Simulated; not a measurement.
Entries from a set of simulations; values are calculated unless marked as measured.

```
Simulated STM of Cr(100)-(3x1) missing row
1.0
     8.64000    0.00000    0.00000
     0.00000    2.88000    0.00000
     0.00000    0.00000   22.76000
Cr
14
Direct
  0.00000 0.00000 0.37346
  0.33333 0.00000 0.37346
  0.66667 0.00000 0.37346
  0.16667 0.50000 0.43673
  0.50000 0.50000 0.43673
  0.83333 0.50000 0.43673
  0.99934 0.00000 0.49966
  0.33400 0.00000 0.49966
  0.66667 0.00000 0.50058
  0.16667 0.50000 0.56414
  0.50143 0.50000 0.56272
  0.83191 0.50000 0.56272
  0.99014 0.00000 0.62219
  0.34319 0.00000 0.62219
# method: plane-wave DFT, PBE-D3(BJ), built-in PAW; Tersoff-Hamann images (and 1 further level or step)
# program: unnamed code
# settings of one run: cutoff 420 eV, 8×20×1 k-mesh, Fermi-Dirac occupations, smearing width 0.05 eV, collinear spin, surface Cr(100)-(3x1) missing row, biases (-0.2, -0.7, -1.5, 0.2, 0.7, 1.5) V, heights (3, 5) Å, PAW set soft 2, starting moments on Cr, summing to 4 μB
# cost: 4 runs, 68 min in all on 4 threads of Arm Neoverse V1, shared host (the runs of this entry)
# notes: The run is spin-polarised, with a total moment of 8.27 μB a cell (absolute 30.86). The program’s warnings: dispersion switch in reach, moment headroom below auto and xc potential rough in thin density. The in-plane cell was held at the value typed in, not relaxed.
# work function: 3.73 eV
# filled states, sample bias -0.2 V, setpoint the mean density at 3 Å: corrugation 1.6 Å, highest 0.9 Å off the nearest upper atom (Cr)
# filled states, sample bias -0.2 V, setpoint the mean density at 5 Å: corrugation 0.98 Å, highest 1.5 Å off the nearest upper atom (Cr)
# filled states, sample bias -0.7 V, setpoint the mean density at 3 Å: corrugation 1.1 Å, highest over Cr
# filled states, sample bias -0.7 V, setpoint the mean density at 5 Å: corrugation 0.76 Å, highest 1.5 Å off the nearest upper atom (Cr)
# filled states, sample bias -1.5 V, setpoint the mean density at 3 Å: corrugation 0.97 Å, highest 0.7 Å off the nearest upper atom (Cr)
# filled states, sample bias -1.5 V, setpoint the mean density at 5 Å: corrugation 0.71 Å, highest over Cr
# empty states, sample bias +0.2 V, setpoint the mean density at 3 Å: corrugation 1.0 Å, highest over Cr
# empty states, sample bias +0.2 V, setpoint the mean density at 5 Å: corrugation 0.32 Å, highest over Cr
# empty states, sample bias +0.7 V, setpoint the mean density at 3 Å: corrugation 1.1 Å, highest over Cr
# empty states, sample bias +0.7 V, setpoint the mean density at 5 Å: corrugation 0.48 Å, highest over Cr
# empty states, sample bias +1.5 V, setpoint the mean density at 3 Å: corrugation 1.3 Å, highest over Cr
# empty states, sample bias +1.5 V, setpoint the mean density at 5 Å: corrugation 0.65 Å, highest 1.5 Å off the nearest upper atom (Cr)
```

[Logs are printed without paths, hosts, clocks, repeated set-up lines and the standing remarks that a program may print on its own settings, such as how far it seeks lower states.]

[Hosts, paths, dates, database ids (printed as entryN), source tags and the programs' standing remarks are cut or masked in the printed files.]
